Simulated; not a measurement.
### Core levels around C_P in BP (F-43m)

The cell holds 64 atoms: 32 B, 31 P and 1 C. Cell: a = 9.073 Å, b = 9.073 Å, c = 9.073 Å, α = 90.0°, β = 90.0°, γ = 90.0°. It derives from BP (space group F-43m). Nearest the centre at fractional (0.375, 0.375, 0.375): C8 at 0.02 Å, B12 at 1.71 Å, B57 at 1.72 Å, B34 at 1.72 Å, B19 at 1.74 Å, P21 at 3.15 Å, P6 at 3.15 Å, P23 at 3.15 Å.

```yaml
method: plane-wave PAW DFT, r2SCAN; core-level binding energies by total-energy differences with a full core hole, atom by atom
program: unnamed code
settings: cutoff 500 eV, 1×1×1 k-mesh, smearing width 0.01 eV, host energy dense -458.344 eV/atom, host miss at planned k 0.108192 eV/atom, planned k 1x1x1 Gamma-centred, labelled P_a: 63, B_b: 51, C_c: 7, B_d: 11, P_e: 20, B_f: 41, P_g: 39, PAW set soft 2, cell from the host's, relaxed in a run of its own
cost: 1 run, 4.6 min in all on 4 threads of Arm Neoverse V1, shared host (the runs of this entry)
notes: In doubt: the core-hole state may not be the lowest, which bears on core levels. The run is spin-polarised, with a total moment of 1.00 μB a cell (absolute 1.18). One k-point samples the zone, so gaps and level spacings can miss the band edges. The program’s warnings: locked moment state unchecked and stability check not made. What this leaves open: sampling at the zone centre alone can move energies of charged and open-shell states by tenths of an eV or more in cells of this size; r2SCAN makes the gap too small and tends to spread out bound carriers.
shift_of_p_2p_on_p21_3p2_a_from_the_centre: -0.22 eV
shift_of_b_1s_on_b42_3p8_a_from_the_centre: -0.12 eV
shift_of_p_2p_on_p40_4p5_a_from_the_centre: -0.09 eV
shift_of_b_1s_on_b12_1p7_a_from_the_centre: +0.07 eV
```

The largest shift is -0.22 eV, on P21: a lower binding energy, as for an atom that has gained charge or whose hole is screened by the defect's electrons. Total-energy differences hold the final-state screening. The far atom is only some ångströms off, so it stands for the bulk roughly; holes see their images.

[Logs are printed without paths, hosts, clocks, repeated set-up lines and the standing remarks that a program may print on its own settings, such as how far it seeks lower states.]

[Hosts, paths, dates, database ids (printed as entryN), source tags and the programs' standing remarks are cut or masked in the printed files.]
